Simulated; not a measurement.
# (CdSe)1(MgSe)3 [001] superlattice, started as zinc blende: from the cell to its phonons

Wanted: phonon frequencies of (CdSe)1(MgSe)3 [001] superlattice, started as zinc blende and what follows from them.

Calculated with an electronic-structure code; DFT PBEsol, scalar-relativistic, plane waves, PAW.

The structure was built from a prototype and need not be the compound's stable phase.

**1. Starting point**

The structure is tetragonal, space group P-4m2 (No. 115). The conventional cell has a = 4.193 Å, b = 4.193 Å, c = 11.860 Å, α = 90.00°, β = 90.00°, γ = 90.00°. Cd has 4 Se at 2.57 Å nearest. Mg has 4 Se at 2.57 Å nearest. Nearest to Mg lie 4 Se at 2.57 Å. Nearest to Se lie 2 Mg at 2.57 Å and 2 Cd at 2.57 Å. Nearest to Se lie 4 Mg at 2.57 Å. Farther neighbours and most contacts between anions are not listed.

Structure file:

```cif
data_structure
_symmetry_space_group_name_H-M 'P-4m2'
_symmetry_Int_Tables_number 115
_cell_length_a 4.1931
_cell_length_b 4.1931
_cell_length_c 11.8600
_cell_angle_alpha 90.000
_cell_angle_beta 90.000
_cell_angle_gamma 90.000
_cell_volume 208.53
loop_
_atom_site_label
_atom_site_type_symbol
_atom_site_symmetry_multiplicity
_atom_site_Wyckoff_symbol
_atom_site_fract_x
_atom_site_fract_y
_atom_site_fract_z
_atom_site_occupancy
Cd1 Cd 1 a 0.00000 0.00000 0.00000 1
Mg1 Mg 2 f 0.50000 0.50000 0.25000 1
Mg2 Mg 1 d 0.00000 0.00000 0.50000 1
Se1 Se 2 g 0.50000 0.00000 0.12500 1
Se2 Se 2 g 0.00000 0.50000 0.37500 1
```

**2. Bringing the structure to rest**

The cell and atoms are relaxed, since residual forces and stress would shift the frequencies.

input.yaml reads:

```yaml
crystal:
  lattice:
    - [2.965, 2.965, 0.0]
    - [-2.965, 2.965, 0.0]
    - [0.0, 0.0, 11.86]
  atoms:
    - { symbol: Cd, position: [0.0, 0.0, 0.0] }
    - { symbol: Mg, position: [0.5, 0.5, 0.25] }
    - { symbol: Mg, position: [0.0, 0.0, 0.5] }
    - { symbol: Mg, position: [0.5, 0.5, 0.75] }
    - { symbol: Se, position: [0.5, 0.0, 0.125] }
    - { symbol: Se, position: [0.0, 0.5, 0.375] }
    - { symbol: Se, position: [0.5, 0.0, 0.625] }
    - { symbol: Se, position: [0.0, 0.5, 0.875] }
kpoints:
  mp_grid: { grid: [6, 6, 2] }
hamiltonian:
  xc: pbesol
scf:
  occupations: { method: gaussian, width: 0.02 }
output:
  forces: true
  stress: true
  eigenvalues: true
  write_density: true
  write_potential: true
  elf: true
  volumetric_format: npy
relax:
  adjacent_minimum: "off"
  f_tol: 0.005
  max_steps: 80
  cell: { stress_tol: 0.05 }
```

Run with:

```
dft run input.yaml --threads 8 --pin off --max-ram 14336MiB --backend cpu --events-out ev --progress --plain --runs-dir out
```

Numbers of over 12 decimals in the logs are rounded to 6 here.

What it wrote:

```text
Engine: dft, x86_64-unknown-linux-gnu
Pseudopotentials: kind: paw
Pseudopotential: Cd, paw, valence charge 20, recommended cutoff 420 eV (normal), Cd.paw
Pseudopotential: Mg, paw, valence charge 10, recommended cutoff 420 eV (normal), Mg.paw
Pseudopotential: Se, paw, valence charge 16, recommended cutoff 420 eV (normal), Se.paw
Functional definition: PBEsol
  exchange = pbesol_x
  correlation = pbesol_c
Crystal: 8 atoms, lattice volume = 208.528 Å³
Basis set: ecut = 420 eV, 3995 PW (Γ), exchange–correlation on 60×60×160 points (8 copies of the dense FFT grid, shifted against one another)
Bands: 69, of which v1, the nominal top of the filled ones, is band 57 counted from 1 (56 counted from 0)
Symmetry: 8 space group operations
Space group: P-4m2 (ITA 115), of the structure as read, at distance tolerance 5.9e-5 Å
k-points: 20 of 72
Non-local potential: Cd, projectors of the file, l = 0: 3, l = 1: 2, l = 2: 2, l = 3: 1
Non-local potential: Mg, projectors of the file, l = 0: 3, l = 1: 2, l = 2: 1
Non-local potential: Se, projectors of the file, l = 0: 2, l = 1: 2, l = 2: 3, l = 3: 1
PAW form: soft (Blöchl's): semilocal exchange-correlation on the pseudo side does not see the compensation charge
PAW frozen core: Cd, regenerated for the run's functional, and the local potential with it (the file was generated under x = pbe(κ = 0.804, μ = 0.219515), c = pbe(β = 0.066725))
PAW frozen core: Mg, regenerated for the run's functional, and the local potential with it (the file was generated under x = pbe(κ = 0.804, μ = 0.219515), c = pbe(β = 0.066725))
PAW frozen core: Se, regenerated for the run's functional, and the local potential with it (the file was generated under x = pbe(κ = 0.804, μ = 0.219515), c = pbe(β = 0.066725))
PAW one-centre angular grid: Cd, 590 points (default); XC on 64 Gauss nodes
PAW one-centre angular grid: Mg, 110 points (default); XC on 64 Gauss nodes
PAW one-centre angular grid: Se, 590 points (default); XC on 64 Gauss nodes
Initial density: superposition of atomic densities (neutral atoms: chi_scale 0, normalization atom), corrected by the library's trained network
Initial wavefunctions: pseudopotential atomic-orbital guess
Functional: x = pbesol(κ = 0.804, μ = 0.123457), c = pbesol(β = 0.046)
SCF iter   1: F=—  HF=-35625.399902 eV  |F-HF|=—  |Δ(HF+E_count)|=         —  Δρ=2.91e-3  dr2=2.74e-2  ethr=1.77e-3  ⟨swp⟩=6.7  Hψ=5111  notcnv=0  defer=10
preconditioner: auto → Resta (q_TF=auto, 2.467 Å⁻¹)  ε∞=3.4  [insulator: Δε(μ)=1.879 eV  Ē_g=10.696 eV  σ=0.020 eV  W_gap=1.00  n_scr=56 (ndim 8)  ℏωp=16.7 eV  f_vac=0.142  D(μ)=0.00/eV (n_scr^D=0)  ε∞_Penn≈3.4]
SCF iter   2: F=—  HF=-35625.393496 eV  |F-HF|=—  |Δ(HF+E_count)|=   6.41e-3  Δρ=1.20e-3  dr2=4.86e-3  ethr=2.40e-5  ⟨swp⟩=2.1  Hψ=2212  notcnv=0  defer=119
SCF iter   3: F=—  HF=-35625.392743 eV  |F-HF|=—  |Δ(HF+E_count)|=   7.53e-4  Δρ=4.82e-4  dr2=7.62e-4  ethr=4.26e-6  ⟨swp⟩=2.0  Hψ=1596  notcnv=0  defer=119
SCF iter   4: F=—  HF=-35625.392836 eV  |F-HF|=—  |Δ(HF+E_count)|=   9.30e-5  Δρ=1.44e-4  dr2=5.38e-5  ethr=6.68e-7  ⟨swp⟩=2.0  Hψ=1905  notcnv=0  defer=119
SCF iter   5: F=—  HF=-35625.392792 eV  |F-HF|=—  |Δ(HF+E_count)|=   4.42e-5  Δρ=5.01e-5  dr2=6.63e-6  ethr=4.72e-8  ⟨swp⟩=2.0  Hψ=2261  notcnv=0  defer=119
SCF iter   6: F=—  HF=-35625.392796 eV  |F-HF|=—  |Δ(HF+E_count)|=   4.84e-6  Δρ=2.18e-5  dr2=8.43e-7  ethr=5.81e-9  ⟨swp⟩=2.0  Hψ=2321  notcnv=0  defer=119
SCF iter   7: F=-35625.392798 eV  HF=-35625.392798 eV  |F-HF|=4.70e-8  |Δ(HF+E_count)|=   1.12e-6  Δρ=7.03e-6  dr2=9.36e-8  ethr=8.77e-11  ⟨swp⟩=11.4  Hψ=10374  notcnv=0
SCF 1 converged in 7 iterations: F = -35625.392798 eV  dr2 = 9.36e-8
  greatest PAW one-centre occupation: 1.000 electrons in one spin orbital (limit 2), on the Cd atom at site 0 (counted from 0), in its partial waves of l = 0
relax step   1: F+E_penalty+E_count = -35625.39279762 eV  Δ(F+E_penalty+E_count) = +0.000e0 eV  max|allowed force component| = 5.203e-1 eV/Å  Δτ_max = 0.0000 Å  P = +1.291 GPa  Ω = 208.528 Å³  (7 SCF iters, dr2 threshold 1.00e-7 eV, accepted)
Crystal: 8 atoms, lattice volume = 214.235 Å³
Basis set: ecut = 420 eV, 4127 PW (Γ), exchange–correlation on 60×60×160 points (8 copies of the dense FFT grid, shifted against one another)
Initial density: handed on by an earlier stage of this run
Initial wavefunctions: those handed on with the density
iter 1 solved again at ethr=5.28e-5 eV; its pass at ethr=3.10e-3 eV (dr2=6.02e-2 eV) is discarded
SCF iter   1: F=—  HF=-35625.452519 eV  |F-HF|=—  |Δ(HF+E_count)|=         —  Δρ=6.71e-3  dr2=6.07e-2  ethr=5.28e-5  ⟨swp⟩=2.5  Hψ=6268  notcnv=0
preconditioner: auto → Resta (q_TF=auto, 2.456 Å⁻¹)  ε∞=3.4  [insulator: Δε(μ)=1.817 eV  Ē_g=10.619 eV  σ=0.020 eV  W_gap=1.00  n_scr=56 (ndim 8)  ℏωp=16.4 eV  f_vac=0.142  D(μ)=0.00/eV (n_scr^D=0)  ε∞_Penn≈3.4]
SCF iter   2: F=—  HF=-35625.437265 eV  |F-HF|=—  |Δ(HF+E_count)|=   1.53e-2  Δρ=3.26e-3  dr2=1.21e-2  ethr=5.28e-5  ⟨swp⟩=2.9  Hψ=1970  notcnv=0
SCF iter   3: F=—  HF=-35625.435660 eV  |F-HF|=—  |Δ(HF+E_count)|=   1.61e-3  Δρ=5.51e-4  dr2=5.04e-4  ethr=1.06e-5  ⟨swp⟩=2.6  Hψ=2634  notcnv=0
SCF iter   4: F=—  HF=-35625.435825 eV  |F-HF|=—  |Δ(HF+E_count)|=   1.66e-4  Δρ=1.72e-4  dr2=6.81e-5  ethr=4.42e-7  ⟨swp⟩=2.0  Hψ=2509  notcnv=0
SCF iter   5: F=—  HF=-35625.435832 eV  |F-HF|=—  |Δ(HF+E_count)|=   6.87e-6  Δρ=6.43e-5  dr2=1.22e-5  ethr=5.97e-8  ⟨swp⟩=2.0  Hψ=2440  notcnv=0
SCF iter   6: F=—  HF=-35625.435837 eV  |F-HF|=—  |Δ(HF+E_count)|=   4.53e-6  Δρ=1.94e-5  dr2=1.26e-6  ethr=1.07e-8  ⟨swp⟩=2.0  Hψ=2380  notcnv=0
SCF iter   7: F=-35625.435838 eV  HF=-35625.435838 eV  |F-HF|=2.59e-8  |Δ(HF+E_count)|=   1.46e-6  Δρ=7.66e-6  dr2=1.29e-7  ethr=7.02e-10  ⟨swp⟩=10.1  Hψ=11313  notcnv=0
SCF 2 converged in 7 iterations: F = -35625.435838 eV  dr2 = 1.29e-7
  Residual-converged pass: ⟨swp⟩=1.1  Hψ=1461  notcnv=0  max |occ|·‖R‖ = 7.0e-9 eV (tolerance 1.0e-8 eV)  dr2=1.29e-7  dr2_onsite=5.27e-8  max |Δocc| = 0.0e0
relax step   2: F+E_penalty+E_count = -35625.43583796 eV  Δ(F+E_penalty+E_count) = -4.304e-2 eV  max|allowed force component| = 2.086e-1 eV/Å  Δτ_max = 0.1079 Å  P = -0.304 GPa  Ω = 214.235 Å³  energy of the carried Pulay correction = -4.556e-4 eV  (7 SCF iters, dr2 threshold 8.00e-7 eV, accepted)
Crystal: 8 atoms, lattice volume = 213.346 Å³
iter 1 solved again at ethr=5.88e-6 eV; its pass at ethr=3.10e-3 eV (dr2=6.71e-3 eV) is discarded
SCF iter   1: F=—  HF=-35625.447445 eV  |F-HF|=—  |Δ(HF+E_count)|=         —  Δρ=2.34e-3  dr2=6.80e-3  ethr=5.88e-6  ⟨swp⟩=2.4  Hψ=6056  notcnv=0
preconditioner: auto → Resta (q_TF=auto, 2.458 Å⁻¹)  ε∞=3.4  [insulator: Δε(μ)=1.861 eV  Ē_g=10.624 eV  σ=0.020 eV  W_gap=1.00  n_scr=56 (ndim 8)  ℏωp=16.5 eV  f_vac=0.135  D(μ)=0.00/eV (n_scr^D=0)  ε∞_Penn≈3.4]
SCF iter   2: F=—  HF=-35625.445868 eV  |F-HF|=—  |Δ(HF+E_count)|=   1.58e-3  Δρ=1.16e-3  dr2=1.43e-3  ethr=5.88e-6  ⟨swp⟩=2.0  Hψ=1844  notcnv=0
SCF iter   3: F=—  HF=-35625.445714 eV  |F-HF|=—  |Δ(HF+E_count)|=   1.54e-4  Δρ=1.77e-4  dr2=4.69e-5  ethr=1.25e-6  ⟨swp⟩=2.1  Hψ=2600  notcnv=0
SCF iter   4: F=—  HF=-35625.445657 eV  |F-HF|=—  |Δ(HF+E_count)|=   5.61e-5  Δρ=5.64e-5  dr2=6.72e-6  ethr=4.11e-8  ⟨swp⟩=2.0  Hψ=2440  notcnv=0
SCF iter   5: F=—  HF=-35625.445658 eV  |F-HF|=—  |Δ(HF+E_count)|=   1.06e-6  Δρ=2.19e-5  dr2=1.19e-6  ethr=5.90e-9  ⟨swp⟩=2.0  Hψ=2500  notcnv=0
SCF iter   6: F=-35625.445659 eV  HF=-35625.445659 eV  |F-HF|=7.11e-8  |Δ(HF+E_count)|=   2.30e-7  Δρ=5.72e-6  dr2=1.08e-7  ethr=7.02e-10  ⟨swp⟩=9.4  Hψ=11180  notcnv=0
SCF 3 converged in 6 iterations: F = -35625.445659 eV  dr2 = 1.08e-7
  Residual-converged pass: ⟨swp⟩=1.0  Hψ=1460  notcnv=0  max |occ|·‖R‖ = 6.9e-9 eV (tolerance 1.0e-8 eV)  dr2=1.08e-7  dr2_onsite=2.47e-8  max |Δocc| = 0.0e0
relax step   3: F+E_penalty+E_count = -35625.44565879 eV  Δ(F+E_penalty+E_count) = -9.821e-3 eV  max|allowed force component| = 1.711e-2 eV/Å  Δτ_max = 0.0344 Å  P = -0.063 GPa  Ω = 213.346 Å³  energy of the carried Pulay correction = -3.855e-4 eV  (6 SCF iters, dr2 threshold 8.00e-7 eV, accepted)
[...]
relax step   4: F+E_penalty+E_count = -35625.44578671 eV  Δ(F+E_penalty+E_count) = -1.279e-4 eV  max|allowed force component| = 1.428e-3 eV/Å  Δτ_max = 0.0019 Å  P = -0.004 GPa  Ω = 213.099 Å³  energy of the carried Pulay correction = -3.659e-4 eV  (5 SCF iters, dr2 threshold 1.97e-8 eV, accepted)
Initial wavefunctions: pseudopotential atomic-orbital guess (no wavefunctions were taken with the density)
iter 1 solved again at ethr=7.50e-8 eV; its pass at ethr=3.10e-3 eV (dr2=8.55e-5 eV) is discarded
SCF iter   1: F=—  HF=-35625.440297 eV  |F-HF|=—  |Δ(HF+E_count)|=         —  Δρ=4.55e-4  dr2=1.27e-5  ethr=7.50e-8  ⟨swp⟩=3.5  Hψ=8762  notcnv=0
preconditioner: auto → Resta (q_TF=auto, 2.458 Å⁻¹)  ε∞=3.4  [insulator: Δε(μ)=1.866 eV  Ē_g=10.636 eV  σ=0.020 eV  W_gap=1.00  n_scr=56 (ndim 8)  ℏωp=16.5 eV  f_vac=0.135  D(μ)=0.00/eV (n_scr^D=0)  ε∞_Penn≈3.4]
SCF iter   2: F=—  HF=-35625.444808 eV  |F-HF|=—  |Δ(HF+E_count)|=   4.51e-3  Δρ=2.30e-4  dr2=2.48e-6  ethr=1.11e-8  ⟨swp⟩=2.0  Hψ=1808  notcnv=0
SCF iter   3: F=—  HF=-35625.446092 eV  |F-HF|=—  |Δ(HF+E_count)|=   1.28e-3  Δρ=4.38e-5  dr2=1.64e-7  ethr=2.17e-9  ⟨swp⟩=2.0  Hψ=1800  notcnv=0
SCF iter   4: F=—  HF=-35625.446138 eV  |F-HF|=—  |Δ(HF+E_count)|=   4.63e-5  Δρ=5.20e-6  dr2=2.62e-8  ethr=1.44e-10  ⟨swp⟩=2.0  Hψ=2380  notcnv=0
SCF iter   5: F=—  HF=-35625.446139 eV  |F-HF|=—  |Δ(HF+E_count)|=   5.41e-7  Δρ=1.27e-6  dr2=6.70e-9  ethr=2.30e-11  ⟨swp⟩=2.0  Hψ=2380  notcnv=0
SCF iter   6: F=—  HF=-35625.446139 eV  |F-HF|=—  |Δ(HF+E_count)|=   9.31e-9  Δρ=3.52e-7  dr2=4.81e-10  ethr=5.88e-12  ⟨swp⟩=2.0  Hψ=1728  notcnv=0
SCF iter   7: F=-35625.446139 eV  HF=-35625.446139 eV  |F-HF|=7.28e-12  |Δ(HF+E_count)|=  3.64e-10  Δρ=9.18e-8  dr2=3.11e-11  ethr=1.00e-12  ⟨swp⟩=6.2  Hψ=6254  notcnv=0
SCF 5 converged in 7 iterations: F = -35625.446139 eV  dr2 = 3.11e-11
relax step   5: F+E_penalty+E_count = -35625.44613881 eV  Δ(F+E_penalty+E_count) = -3.521e-4 eV  max|allowed force component| = 1.461e-3 eV/Å  Δτ_max = 0.0000 Å  P = -0.005 GPa  Ω = 213.099 Å³  stress off target by 1.74e-2 GPa  SCF on the basis re-selected at this cell (its energy is not comparable with the rows above)  (7 SCF iters)
basis re-selected at this cell: Δ(F+E_penalty+E_count) = -3.521e-4 eV, ΔP = -0.001 GPa vs the last step (what re-selecting the basis moved, of the pressure what is left beyond the Pulay correction that the steps carried, after the strain that the cell walked since its last selection, with what the two solves' SCF thresholds leave and, on support functions, any second-order correction that the steps lacked; it is no m [...]
SCF converged after 7 iterations
Free energy (F): -35625.446139 eV
Harris-Foulkes:  -35625.446139 eV  (|F-HF|=7.28e-12)
Internal energy: -35625.446139 eV  (E = F + TS)
E sigma→0 (E₀):  -35625.446139 eV
Fermi energy:    5.981196 eV
--- Per-component energies (eV) ---
  E_band       = -3228.244664
  E_kinetic    = 1210.695999
  E_local      = -20106.107175  (includes V_loc(G=0)·N_el)
  E_nonlocal   = -2048.617036
  E_hartree    = 9094.360249
  E_xc         = -676.652258
  E_vxc        = -727.469293  (∫ρ·V_xc dr)
  E_paw        = -12327.348112  (= ΣΔE_a)
  E_vpaw       = 254.534118  (= ΣTr[D̂ρ^β])
  E_aug_tail   = -0.002342  (compensation charges beyond the density's cutoff)
  E_ewald      = -10776.327812
  E_core_change = 4.552348  (= ΣΔE_core)
  E_smearing   = -0.000000  (= −TS)
  E_closure    = -0.000000  (closes the sum)
  Σ components = -35625.446139   (vs F -35625.446139, Δ=0.00e0)
--- Forces (eV/Å), atoms counted from 1 ---
  atom   1  Cd     0.00000000     0.00000000    -0.00000000
  atom   2  Mg     0.00000000     0.00000000     0.00028548
  atom   3  Mg     0.00000000     0.00000000    -0.00000000
  atom   4  Mg     0.00000000     0.00000000    -0.00028548
  atom   5  Se    -0.00000000    -0.00000000     0.00146094
  atom   6  Se    -0.00000000    -0.00000000    -0.00016144
  atom   7  Se    -0.00000000    -0.00000000     0.00016144
  atom   8  Se    -0.00000000    -0.00000000    -0.00146094
  max |Σ_I F_I| component: 1.46e-16 eV/Å
--- Stress (GPa, compression-positive) ---
        0.001924      -0.000000      -0.000000
       -0.000000       0.001924       0.000000
       -0.000000       0.000000      -0.017431
  P = ⅓ Tr σ = -0.0045 GPa (-0.045 kbar)
--- Band table (eV; the first three rows and the last of 20) ---
  k-point 0: bands = [... 53 lower, 4.2869, 4.9635, 5.0497, 5.0497, 6.9125, 8.2309, 9.1836, 9.2049, ... 8 higher]
  k-point 1: bands = [... 53 lower, 4.5478, 4.5478, 4.9508, 4.9508, 7.7827, 8.2188, 8.5049, 8.7742, ... 8 higher]
  k-point 2: bands = [... 53 lower, 4.3389, 4.3896, 4.7502, 5.0140, 7.8043, 8.7083, 9.2790, 9.4438, ... 8 higher]
  k-point 19: bands = [... 53 lower, 3.4628, 3.4897, 3.5279, 3.5279, 8.7859, 8.7859, 9.0739, 9.0739, ... 8 higher]
--- Relaxed structure (4 steps of the walk, 4 accepted, 1 SCFs on fresh bases) ---
  F+E_penalty+E_count = -35625.44613881 eV   max|allowed force component| = 1.461e-3 eV/Å   (the final SCF, on the basis selected at the relaxed cell)
  cell:  # Å, volume = 213.0991 Å³
    - [2.992437, 2.992437, 0]
    - [-2.992437, 2.992437, 0]
    - [0, 0, 11.898761]
  atoms:
    - { symbol: Cd, position: [0, 0, 1.4398131717240045e-19] }
    - { symbol: Mg, position: [0.500000, 0.500000, 0.253359] }
    - { symbol: Mg, position: [0, 0, 0.500000] }
    - { symbol: Mg, position: [0.500000, 0.500000, 0.746641] }
    - { symbol: Se, position: [0.500000, 0, 0.131033] }
    - { symbol: Se, position: [0, 0.500000, 0.376655] }
    - { symbol: Se, position: [0.500000, 0, 0.623345] }
    - { symbol: Se, position: [0, 0.500000, 0.868967] }
```

Run time: 8.9 s. Hardware: 8 threads of Intel Xeon 6975P-C (Granite Rapids), shared host; peak memory 1.1 GiB.

The steps of the relaxation:

| step | energy less that of the first step (eV) | largest force component (eV/Å) | pressure (GPa) | volume (Å³) |
| --- | --- | --- | --- | --- |
| 1 | 0.0000 | 0.5203 | 1.29 | 208.53 |
| 2 | -0.0430 | 0.2086 | -0.30 | 214.23 |
| 3 | -0.0529 | 0.0171 | -0.06 | 213.35 |
| 4 | -0.0530 | 0.0014 | 0.00 | 213.10 |
| 5* | -0.0533 | 0.0015 | 0.00 | 213.10 |

Relaxation steps marked * repeat the geometry before them on a plane-wave basis chosen anew for their cell, so energy and pressure can jump there.

Forces are held to the 8 operations that the run works with; a distortion that breaks them can't arise in this run.

| conventional cell, symmetrised | before | after | change |
| --- | --- | --- | --- |
| a (Å) | 4.193 | 4.232 | +0.9 % |
| b (Å) | 4.193 | 4.232 | +0.9 % |
| c (Å) | 11.860 | 11.899 | +0.3 % |
| volume (Å³/atom) | 26.07 | 26.64 | +2.2 % |

The atoms that moved most (Å, as changes of fractional coordinates times the final cell):

| atom | dx | dy | dz | length |
| --- | --- | --- | --- | --- |
| Se5 | 0.000 | 0.000 | 0.072 | 0.072 |
| Se8 | 0.000 | 0.000 | -0.072 | 0.072 |
| Mg4 | 0.000 | 0.000 | -0.040 | 0.040 |
| Mg2 | 0.000 | 0.000 | 0.040 | 0.040 |
| Se7 | 0.000 | 0.000 | -0.020 | 0.020 |
| Se6 | 0.000 | 0.000 | 0.020 | 0.020 |

Numbers from this step:

| Item | Value |
| --- | --- |
| pressure | -0.004528 GPa |
| gap on the k-mesh | 1.863 eV |
| volume per atom | 26.64 Å³ |
| direct gap on mesh | 1.863 eV |

Electrostatic potential energy in the ac plane at fractional y = 0.000, with atoms of Cd and Mg and Se within 0.2 Å of it. With pseudopotentials it is smooth inside the atoms' cores, unlike the true potential.

Ten even steps from '0' (-26 eV) to '9' (11 eV), each cell a mean:
```
01368999997421
34689999998754
88999999999998
99999999999999
99999999999999
99999999999999
99999887899999
99997444458999
99984467535899
88885356536888
23677544467752
00268888888600
00378999998620
45789999998865
88999999999998
99999999999999
99999999999999
99999999999999
99999876789999
99986444347999
99984467635899
77885355436887
22478655577632
00258999987410
```
Columns run along a (4.2 Å; values clipped at the 3rd and 97th percentile), rows up along c (11.9 Å). Atoms in or near the plane, at fractional coordinates: Cd at (0.00, 0.00), Mg at (0.00, 0.50), Se at (0.50, 0.13), Se at (0.50, 0.62).

ELF in the ac plane at fractional y = 0.000, with atoms of Cd and Mg and Se within 0.2 Å of it. It is the smooth field of the valence electrons, not physical close to the nuclei.

Ten even steps from '0' (0.01) to '9' (0.84), each cell a mean:
```
86421111112357
43221000011233
11110000000111
00000000000000
00000001000000
00002455531000
00146889876310
01478988898630
13799732589852
02799854699951
32169999999412
34216888884134
44101333320034
10000000000001
00000000000000
00000000000000
00000011100000
00012466542000
00147899886310
01478887888620
12589731488731
22369865798522
54226899984235
97522466532368
```
Columns run along a (4.2 Å), rows up along c (11.9 Å). Atoms in or near the plane, at fractional coordinates: Cd at (0.00, 0.00), Mg at (0.00, 0.50), Se at (0.50, 0.13), Se at (0.50, 0.62).

Valence density in the ac plane at fractional y = 0.000, with atoms of Cd and Mg and Se within 0.2 Å of it. It is the smooth field of the valence electrons, not physical close to the nuclei.

Values in e/Å³, 24 rows by 14 columns, each cell a mean:
```
15  9  3  1  0  0  0  0  0  0  0  1  5 12
 2  1  1  0  0  0  0  0  0  0  0  0  1  2
 0  0  0  0  0  0  0  0  0  0  0  0  0  0
 0  0  0  0  0  0  0  0  0  0  0  0  0  0
 0  0  0  0  0  0  0  0  0  0  0  0  0  0
 0  0  0  0  0  0  0  0  0  0  0  0  0  0
 0  0  0  0  0  0  0  0  0  0  0  0  0  0
 0  0  0  0  0  1  2  3  2  1  0  0  0  0
 0  0  0  0  1  4 18 29 12  2  1  0  0  0
 0  0  0  0  1  3 12 18  8  2  1  0  0  0
 2  1  0  0  0  1  1  1  1  1  0  0  0  2
22 10  1  0  0  0  0  0  0  0  0  0  3 14
12  6  1  0  0  0  0  0  0  0  0  0  2  8
 0  0  0  0  0  0  0  0  0  0  0  0  0  0
 0  0  0  0  0  0  0  0  0  0  0  0  0  0
 0  0  0  0  0  0  0  0  0  0  0  0  0  0
 0  0  0  0  0  0  0  0  0  0  0  0  0  0
 0  0  0  0  0  0  0  0  0  0  0  0  0  0
 0  0  0  0  0  0  0  1  0  0  0  0  0  0
 0  0  0  0  0  1  3  5  3  1  0  0  0  0
 0  0  0  0  1  5 20 33 14  2  1  0  0  0
 0  0  0  0  1  2  8 13  6  1  1  0  0  0
 6  4  1  0  0  1  1  1  1  0  0  1  2  4
21 13  4  1  0  0  0  0  0  0  0  1  7 17
```
Columns run along a (4.2 Å), rows up along c (11.9 Å). Atoms in or near the plane, at fractional coordinates: Cd at (0.00, 0.00), Mg at (0.00, 0.50), Se at (0.50, 0.13), Se at (0.50, 0.62).

In this step the volume went from 26.07 to 26.64 Å³/atom.

[end of part 1 of 3]

[Logs are printed without paths, hosts, clocks, repeated set-up lines and the standing remarks that a program may print on its own settings, such as how far it seeks lower states.]

[Hosts, paths, dates, database ids (printed as entryN), source tags and the programs' standing remarks are cut or masked in the printed files.]
